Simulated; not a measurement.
## Decaying states in the gap of KNaMg2P2

Aim: relax a made-up compound, KNaMg2P2, and see how good a tunnel barrier it would be. It is built by putting Na for part of the K in the KMgP structure of space group P4/nmm, with the volume rescaled by atomic radii. The parent structure comes from the Materials Project.

Program: an electronic-structure code. Level of theory: PBE DFT, plane waves, PAW files, in the first sound run; inputs show where later runs differ. Results are calculated unless marked as measured.

The structure was built from a prototype and need not be the compound's stable phase.

## Step 1: Set-up

Symmetry: P4mm, No. 99, tetragonal system. Conventional cell: a = 4.328 Å, b = 4.328 Å, c = 7.337 Å, α = 90.00°, β = 90.00°, γ = 90.00°. K has 6 P at 3.32 to 4.00 Å and 4 Mg at 3.41 Å and 4 Na at 3.69 Å nearest. Na has 5 P at 3.32 to 3.34 Å and 4 Mg at 3.41 Å and 4 K at 3.69 Å nearest. Nearest to Mg lie 4 P at 2.56 Å and 4 Mg at 3.06 Å and 2 Na at 3.41 Å and 2 K at 3.41 Å. Nearest to P lie 4 Mg at 2.56 Å and 4 Na at 3.32 Å and 2 K at 3.34 to 4.00 Å. Nearest to P lie 4 Mg at 2.56 Å and 4 K at 3.32 Å and 1 Na at 3.34 Å. It derives from KMgP. Na for part of the K in the KMgP structure of space group P4/nmm. Farther neighbours are not listed.

## Step 2: Relaxing the new crystal

The substituted atoms don't fit the parent's cell, so cell and atoms relax together. A small smearing keeps the run stable in case the gap closes on the way.

input.yaml reads:

```yaml
crystal:
  lattice:
    - [4.3279902433, 0.0, 0.0]
    - [0.0, 4.3279902433, 0.0]
    - [0.0, 0.0, 7.3374405527]
  atoms:
    - { symbol: K, position: [0.0, 0.5, 0.35970633] }
    - { symbol: Na, position: [0.5, 0.0, 0.64029367] }
    - { symbol: Mg, position: [0.0, 0.0, 0.0] }
    - { symbol: Mg, position: [0.5, 0.5, 0.0] }
    - { symbol: P, position: [0.0, 0.5, 0.81486241] }
    - { symbol: P, position: [0.5, 0.0, 0.18513759] }
kpoints:
  mp_grid: { grid: [6, 6, 4] }
scf:
  occupations: { method: gaussian, width: 0.03 }
hamiltonian:
  xc: pbe
output:
  forces: true
  stress: true
relax:
  f_tol: 0.02
  max_steps: 60
  cell: {}
```

Command:

```sh
> dft run input.yaml --threads 2 --pin off --max-ram 4096MiB --backend cpu --events-out ev --progress --plain --runs-dir out
```

Numbers of over 12 decimals in the logs are rounded to 6 here.

Output:

```text
Engine: dft, aarch64-unknown-linux-gnu
Pseudopotentials: kind: paw
Pseudopotential: K, paw, valence charge 9, recommended cutoff 420 eV (normal), K.paw
Pseudopotential: Na, paw, valence charge 9, recommended cutoff 420 eV (normal), Na.paw
Pseudopotential: Mg, paw, valence charge 10, recommended cutoff 420 eV (normal), Mg.paw
Pseudopotential: P, paw, valence charge 5, recommended cutoff 420 eV (normal), P.paw
Functional definition: PBE
  parameter kappa = 0.804
  parameter beta = 0.066725
  exchange = pbe_x(kappa = kappa, mu = beta*pi^2/3)
  correlation = pbe_c(beta = beta)
Crystal: 6 atoms, lattice volume = 137.441 Å³
Basis set: ecut = 420 eV, 2673 PW (Γ), exchange–correlation on 60×60×100 points (8 copies of the dense FFT grid, shifted against one another)
Bands: 30, of which v1, the nominal top of the filled ones, is band 24 counted from 1 (23 counted from 0)
Symmetry: 8 space group operations
Space group: P4mm (ITA 99), of the structure as read, at distance tolerance 5.2e-5 Å
k-points: 30 of 144 (time reversal used)
Non-local potential: K, projectors of the file, l = 0: 3, l = 1: 2, l = 2: 2
Non-local potential: Na, projectors of the file, l = 0: 3, l = 1: 2, l = 2: 1
Non-local potential: Mg, projectors of the file, l = 0: 3, l = 1: 2, l = 2: 1
Non-local potential: P, projectors of the file, l = 0: 2, l = 1: 2, l = 2: 2
PAW form: soft (Blöchl's): semilocal exchange-correlation on the pseudo side does not see the compensation charge
PAW one-centre angular grid: K, 110 points (default); XC on 64 Gauss nodes
PAW one-centre angular grid: Na, 110 points (default); XC on 64 Gauss nodes
PAW one-centre angular grid: Mg, 110 points (default); XC on 64 Gauss nodes
PAW one-centre angular grid: P, 110 points (default); XC on 64 Gauss nodes
Initial density: superposition of atomic densities (neutral atoms: chi_scale 0, normalization atom), corrected by the library's trained network
Initial wavefunctions: pseudopotential atomic-orbital guess
Functional: x = pbe(κ = 0.804, μ = 0.219515), c = pbe(β = 0.066725)
SCF iter   1: F=—  HF=-8386.878333 eV  |F-HF|=—  |Δ(HF+E_count)|=         —  Δρ=1.15e-3  dr2=3.74e-3  ethr=1.77e-3  ⟨swp⟩=8.8  Hψ=4602  notcnv=0  defer=1
preconditioner: auto → Resta (q_TF=auto, 2.290 Å⁻¹)  ε∞=3.1  [insulator: Δε(μ)=1.554 eV  Ē_g=10.192 eV  σ=0.030 eV  W_gap=1.00  n_scr=36 (ndim 8)  ℏωp=14.9 eV  f_vac=0.041  D(μ)=0.00/eV (n_scr^D=0)  ε∞_Penn≈3.1]
SCF iter   2: F=—  HF=-8386.874835 eV  |F-HF|=—  |Δ(HF+E_count)|=   3.50e-3  Δρ=5.59e-4  dr2=6.29e-4  ethr=7.80e-6  ⟨swp⟩=2.6  Hψ=1867  notcnv=0  defer=31
SCF iter   3: F=—  HF=-8386.874851 eV  |F-HF|=—  |Δ(HF+E_count)|=   1.67e-5  Δρ=2.34e-4  dr2=8.48e-5  ethr=1.31e-6  ⟨swp⟩=2.0  Hψ=1058  notcnv=0  defer=31
SCF iter   4: F=—  HF=-8386.874933 eV  |F-HF|=—  |Δ(HF+E_count)|=   8.15e-5  Δρ=6.28e-5  dr2=7.12e-6  ethr=1.77e-7  ⟨swp⟩=2.0  Hψ=1083  notcnv=0  defer=31
SCF iter   5: F=—  HF=-8386.874938 eV  |F-HF|=—  |Δ(HF+E_count)|=   4.80e-6  Δρ=1.37e-5  dr2=3.17e-7  ethr=1.48e-8  ⟨swp⟩=2.7  Hψ=1500  notcnv=0  defer=31
SCF iter   6: F=-8386.874938 eV  HF=-8386.874938 eV  |F-HF|=5.20e-9  |Δ(HF+E_count)|=   5.50e-9  Δρ=3.94e-6  dr2=4.88e-8  ethr=2.08e-10  ⟨swp⟩=5.0  Hψ=3177  notcnv=0
SCF 1 converged in 6 iterations: F = -8386.874938 eV  dr2 = 4.88e-8
  greatest PAW one-centre occupation: 1.000 electrons in one spin orbital (limit 2), on the Mg atom at site 3 (counted from 0), in its partial waves of l = 0
relax step   1: F+E_penalty+E_count = -8386.87493758 eV  Δ(F+E_penalty+E_count) = +0.000e0 eV  max|allowed force component| = 8.070e-1 eV/Å  Δτ_max = 0.0000 Å  P = +2.550 GPa  Ω = 137.441 Å³  (6 SCF iters, dr2 threshold 1.00e-7 eV, accepted)
Crystal: 6 atoms, lattice volume = 140.341 Å³
Basis set: ecut = 420 eV, 2769 PW (Γ), exchange–correlation on 60×60×100 points (8 copies of the dense FFT grid, shifted against one another)
Initial density: handed on by an earlier stage of this run
Initial wavefunctions: those handed on with the density
iter 1 solved again at ethr=6.70e-5 eV; its pass at ethr=3.10e-3 eV (dr2=3.22e-2 eV) is discarded
SCF iter   1: F=—  HF=-8386.993933 eV  |F-HF|=—  |Δ(HF+E_count)|=         —  Δρ=2.53e-3  dr2=3.21e-2  ethr=6.70e-5  ⟨swp⟩=1.9  Hψ=5482  notcnv=0
preconditioner: auto → Resta (q_TF=auto, 2.282 Å⁻¹)  ε∞=3.1  [insulator: Δε(μ)=1.395 eV  Ē_g=10.075 eV  σ=0.030 eV  W_gap=1.00  n_scr=36 (ndim 8)  ℏωp=14.7 eV  f_vac=0.039  D(μ)=0.00/eV (n_scr^D=0)  ε∞_Penn≈3.1]
SCF iter   2: F=—  HF=-8386.986921 eV  |F-HF|=—  |Δ(HF+E_count)|=   7.01e-3  Δρ=1.11e-3  dr2=2.77e-3  ethr=6.69e-5  ⟨swp⟩=2.8  Hψ=1283  notcnv=0
SCF iter   3: F=—  HF=-8386.986486 eV  |F-HF|=—  |Δ(HF+E_count)|=   4.35e-4  Δρ=4.06e-4  dr2=2.13e-4  ethr=5.76e-6  ⟨swp⟩=2.0  Hψ=1297  notcnv=0
SCF iter   4: F=—  HF=-8386.986582 eV  |F-HF|=—  |Δ(HF+E_count)|=   9.58e-5  Δρ=5.73e-5  dr2=1.03e-5  ethr=4.44e-7  ⟨swp⟩=2.1  Hψ=1163  notcnv=0
SCF iter   5: F=—  HF=-8386.986582 eV  |F-HF|=—  |Δ(HF+E_count)|=   1.85e-8  Δρ=2.33e-5  dr2=1.07e-6  ethr=2.14e-8  ⟨swp⟩=2.0  Hψ=1234  notcnv=0
SCF iter   6: F=-8386.986582 eV  HF=-8386.986582 eV  |F-HF|=2.66e-8  |Δ(HF+E_count)|=   3.10e-7  Δρ=6.46e-6  dr2=1.07e-7  ethr=1.25e-9  ⟨swp⟩=5.0  Hψ=3075  notcnv=0
SCF 2 converged in 6 iterations: F = -8386.986582 eV  dr2 = 1.07e-7
relax step   2: F+E_penalty+E_count = -8386.98658180 eV  Δ(F+E_penalty+E_count) = -1.116e-1 eV  max|allowed force component| = 1.043e-1 eV/Å  Δτ_max = 0.0952 Å  P = +0.521 GPa  Ω = 140.341 Å³  energy of the carried Pulay correction = -1.430e-4 eV  (6 SCF iters, dr2 threshold 6.00e-7 eV, accepted)
Crystal: 6 atoms, lattice volume = 141.560 Å³
Basis set: ecut = 420 eV, 2793 PW (Γ), exchange–correlation on 60×60×100 points (8 copies of the dense FFT grid, shifted against one another)
iter 1 solved again at ethr=1.13e-6 eV; its pass at ethr=3.10e-3 eV (dr2=5.43e-4 eV) is discarded
SCF iter   1: F=—  HF=-8386.989557 eV  |F-HF|=—  |Δ(HF+E_count)|=         —  Δρ=3.01e-4  dr2=5.20e-4  ethr=1.13e-6  ⟨swp⟩=2.6  Hψ=4821  notcnv=0
preconditioner: auto → Resta (q_TF=auto, 2.278 Å⁻¹)  ε∞=3.1  [insulator: Δε(μ)=1.417 eV  Ē_g=10.049 eV  σ=0.030 eV  W_gap=1.00  n_scr=36 (ndim 8)  ℏωp=14.6 eV  f_vac=0.037  D(μ)=0.00/eV (n_scr^D=0)  ε∞_Penn≈3.1]
SCF iter   2: F=—  HF=-8386.989520 eV  |F-HF|=—  |Δ(HF+E_count)|=   3.75e-5  Δρ=1.31e-4  dr2=6.60e-5  ethr=1.08e-6  ⟨swp⟩=2.0  Hψ=1054  notcnv=0
SCF iter   3: F=—  HF=-8386.989508 eV  |F-HF|=—  |Δ(HF+E_count)|=   1.19e-5  Δρ=4.80e-5  dr2=5.32e-6  ethr=1.37e-7  ⟨swp⟩=2.0  Hψ=1142  notcnv=0
SCF iter   4: F=-8386.989509 eV  HF=-8386.989509 eV  |F-HF|=7.44e-8  |Δ(HF+E_count)|=   1.22e-6  Δρ=1.23e-5  dr2=4.25e-7  ethr=1.25e-9  ⟨swp⟩=5.0  Hψ=3257  notcnv=0
SCF 3 converged in 4 iterations: F = -8386.989509 eV  dr2 = 4.25e-7
relax step   3: F+E_penalty+E_count = -8386.98950912 eV  Δ(F+E_penalty+E_count) = -2.927e-3 eV  max|allowed force component| = 1.114e-2 eV/Å  Δτ_max = 0.0073 Å  P = +0.124 GPa  Ω = 141.560 Å³  energy of the carried Pulay correction = -2.022e-4 eV  (4 SCF iters, dr2 threshold 6.00e-7 eV, accepted)
[...]
relax step   4: F+E_penalty+E_count = -8386.98980069 eV  Δ(F+E_penalty+E_count) = -2.916e-4 eV  max|allowed force component| = 8.485e-3 eV/Å  Δτ_max = 0.0017 Å  P = -0.002 GPa  Ω = 142.043 Å³  energy of the carried Pulay correction = -2.255e-4 eV  (4 SCF iters, dr2 threshold 1.04e-7 eV, accepted)
Initial wavefunctions: pseudopotential atomic-orbital guess (no wavefunctions were taken with the density)
iter 1 solved again at ethr=1.04e-7 eV; its pass at ethr=3.10e-3 eV (dr2=4.98e-5 eV) is discarded
SCF iter   1: F=—  HF=-8386.988627 eV  |F-HF|=—  |Δ(HF+E_count)|=         —  Δρ=1.85e-4  dr2=1.65e-6  ethr=1.04e-7  ⟨swp⟩=4.1  Hψ=7235  notcnv=0
preconditioner: auto → Resta (q_TF=auto, 2.277 Å⁻¹)  ε∞=3.1  [insulator: Δε(μ)=1.411 eV  Ē_g=10.043 eV  σ=0.030 eV  W_gap=1.00  n_scr=36 (ndim 8)  ℏωp=14.6 eV  f_vac=0.037  D(μ)=0.00/eV (n_scr^D=0)  ε∞_Penn≈3.1]
SCF iter   2: F=—  HF=-8386.989727 eV  |F-HF|=—  |Δ(HF+E_count)|=   1.10e-3  Δρ=9.30e-5  dr2=3.60e-7  ethr=3.43e-9  ⟨swp⟩=2.0  Hψ=1561  notcnv=0
SCF iter   3: F=—  HF=-8386.990011 eV  |F-HF|=—  |Δ(HF+E_count)|=   2.84e-4  Δρ=3.54e-5  dr2=7.42e-8  ethr=7.50e-10  ⟨swp⟩=2.0  Hψ=1566  notcnv=0
SCF iter   4: F=—  HF=-8386.990059 eV  |F-HF|=—  |Δ(HF+E_count)|=   4.78e-5  Δρ=1.54e-6  dr2=3.58e-9  ethr=1.55e-10  ⟨swp⟩=2.3  Hψ=1576  notcnv=0
SCF iter   5: F=—  HF=-8386.990059 eV  |F-HF|=—  |Δ(HF+E_count)|=   4.51e-8  Δρ=5.87e-7  dr2=1.11e-9  ethr=7.45e-12  ⟨swp⟩=2.5  Hψ=1596  notcnv=0
SCF iter   6: F=—  HF=-8386.990059 eV  |F-HF|=—  |Δ(HF+E_count)|=  7.99e-10  Δρ=2.17e-7  dr2=2.41e-10  ethr=2.31e-12  ⟨swp⟩=2.0  Hψ=1565  notcnv=0
SCF iter   7: F=-8386.990059 eV  HF=-8386.990059 eV  |F-HF|=0.00e0  |Δ(HF+E_count)|=  1.11e-10  Δρ=6.01e-8  dr2=2.12e-11  ethr=1.00e-12  ⟨swp⟩=5.0  Hψ=3077  notcnv=0
SCF 5 converged in 7 iterations: F = -8386.990059 eV  dr2 = 2.12e-11
relax step   5: F+E_penalty+E_count = -8386.99005877 eV  Δ(F+E_penalty+E_count) = -2.581e-4 eV  max|allowed force component| = 8.535e-3 eV/Å  Δτ_max = 0.0000 Å  P = +0.000 GPa  Ω = 142.043 Å³  stress off target by 1.72e-2 GPa  SCF on the basis re-selected at this cell (its energy is not comparable with the rows above)  (7 SCF iters)
basis re-selected at this cell: Δ(F+E_penalty+E_count) = -2.581e-4 eV, ΔP = +0.003 GPa vs the last step (what re-selecting the basis moved, of the pressure what is left beyond the Pulay correction that the steps carried, after the strain that the cell walked since its last selection, with what the two solves' SCF thresholds leave and, on support functions, any second-order correction that the steps lacked; it is no m [...]
SCF converged after 7 iterations
Free energy (F): -8386.990059 eV
Harris-Foulkes:  -8386.990059 eV  (|F-HF|=0.00e0)
Internal energy: -8386.990059 eV  (E = F + TS)
E sigma→0 (E₀):  -8386.990059 eV
Fermi energy:    5.258487 eV
--- Per-component energies (eV) ---
  E_band       = -1020.744842
  E_kinetic    = 666.693044
  E_local      = -5676.919622  (includes V_loc(G=0)·N_el)
  E_nonlocal   = 386.172032
  E_hartree    = 2077.662426
  E_xc         = -356.292763
  E_vxc        = -412.881074  (∫ρ·V_xc dr)
  E_paw        = -2768.143697  (= ΣΔE_a)
  E_vpaw       = -139.134121  (= ΣTr[D̂ρ^β])
  E_aug_tail   = -0.000036  (compensation charges beyond the density's cutoff)
  E_ewald      = -2716.161442
  E_smearing   = -0.000000  (= −TS)
  E_closure    = 0.000000  (closes the sum)
  Σ components = -8386.990059   (vs F -8386.990059, Δ=0.00e0)
--- Forces (eV/Å), atoms counted from 1 ---
  atom   1  K     -0.00000000     0.00000000    -0.00081078
  atom   2  Na     0.00000000    -0.00000000     0.00573216
  atom   3  Mg    -0.00000000     0.00000000     0.00214360
  atom   4  Mg     0.00000000    -0.00000000     0.00214360
  atom   5  P     -0.00000000    -0.00000000    -0.00067192
  atom   6  P      0.00000000     0.00000000    -0.00853485
  max |Σ_I F_I| component: 1.81e-6 eV/Å
--- Stress (GPa, compression-positive) ---
       -0.008049       0.000000       0.000000
        0.000000      -0.008049       0.000000
        0.000000       0.000000       0.017203
  P = ⅓ Tr σ = 0.0004 GPa (0.004 kbar)
--- Relaxed structure (4 steps of the walk, 4 accepted, 1 SCFs on fresh bases) ---
  F+E_penalty+E_count = -8386.99005877 eV   max|allowed force component| = 8.535e-3 eV/Å   (the final SCF, on the basis selected at the relaxed cell)
  cell:  # Å, volume = 142.0431 Å³
    - [4.398134, 0, 0]
    - [0.0, 4.398134, 0.0]
    - [0, 0.0, 7.343167]
  atoms:
    - { symbol: K, position: [0, 0.5, 0.366476] }
    - { symbol: Na, position: [0.5, 0, 0.645218] }
    - { symbol: Mg, position: [0, 0, -0.00304921] }
    - { symbol: Mg, position: [0.5, 0.5, -0.00304921] }
    - { symbol: P, position: [0, 0.5, 0.800872] }
    - { symbol: P, position: [0.5, 0, 0.193532] }
```

The job ended after 20 s (2 threads of Arm Neoverse V2, shared host; peak memory 0.4 GiB).

Step by step:

```tsv
step	energy less that of the first step (eV)	largest force component (eV/Å)	pressure (GPa)	volume (Å³)
1	0.0000	0.8070	2.55	137.44
2	-0.1116	0.1043	0.52	140.34
3	-0.1146	0.0111	0.12	141.56
4	-0.1149	0.0085	0.00	142.04
5*	-0.1151	0.0085	0.00	142.04
```

Relaxation steps marked * repeat the geometry before them on a plane-wave basis chosen anew for their cell, so energy and pressure can jump there.

The run keeps the 8 symmetry operations that it works with, so distortions that break them were not tested.

```tsv
conventional cell, symmetrised	before	after	change
a (Å)	4.328	4.398	+1.6 %
b (Å)	4.328	4.398	+1.6 %
c (Å)	7.337	7.343	+0.1 %
volume (Å³/atom)	22.91	23.67	+3.3 %
```

The atoms that moved most (Å, as changes of fractional coordinates times the final cell):

```tsv
atom	dx	dy	dz	length
P5	0.000	0.000	-0.103	0.103
P6	0.000	0.000	0.062	0.062
K1	0.000	0.000	0.050	0.050
Na2	0.000	0.000	0.036	0.036
Mg4	0.000	0.000	-0.022	0.022
Mg3	0.000	0.000	-0.022	0.022
```

Final coordinates:

```xyz
6
Lattice="4.3981 0.0000 0.0000 0.0000 4.3981 0.0000 0.0000 0.0000 7.3432" Properties=species:S:1:pos:R:3 pbc="T T T"
K     0.0000    2.1991    2.6911
Na    2.1991    0.0000    4.7379
Mg    0.0000    0.0000   -0.0224
Mg    2.1991    2.1991   -0.0224
P     0.0000    2.1991    5.8809
P     2.1991    0.0000    1.4211
```

This step gave:

```
free energy  : -8386.9901 eV
Fermi energy : 5.258 eV
pressure     : 3.68e-4 GPa
```

The largest force component on a free atom ends at 0.0085 eV/Å.

(Part 1 of 3 ends here.)

[Logs are printed without paths, hosts, clocks, repeated set-up lines and the standing remarks that a program may print on its own settings, such as how far it seeks lower states.]

[Hosts, paths, dates, database ids (printed as entryN), source tags and the programs' standing remarks are cut or masked in the printed files.]
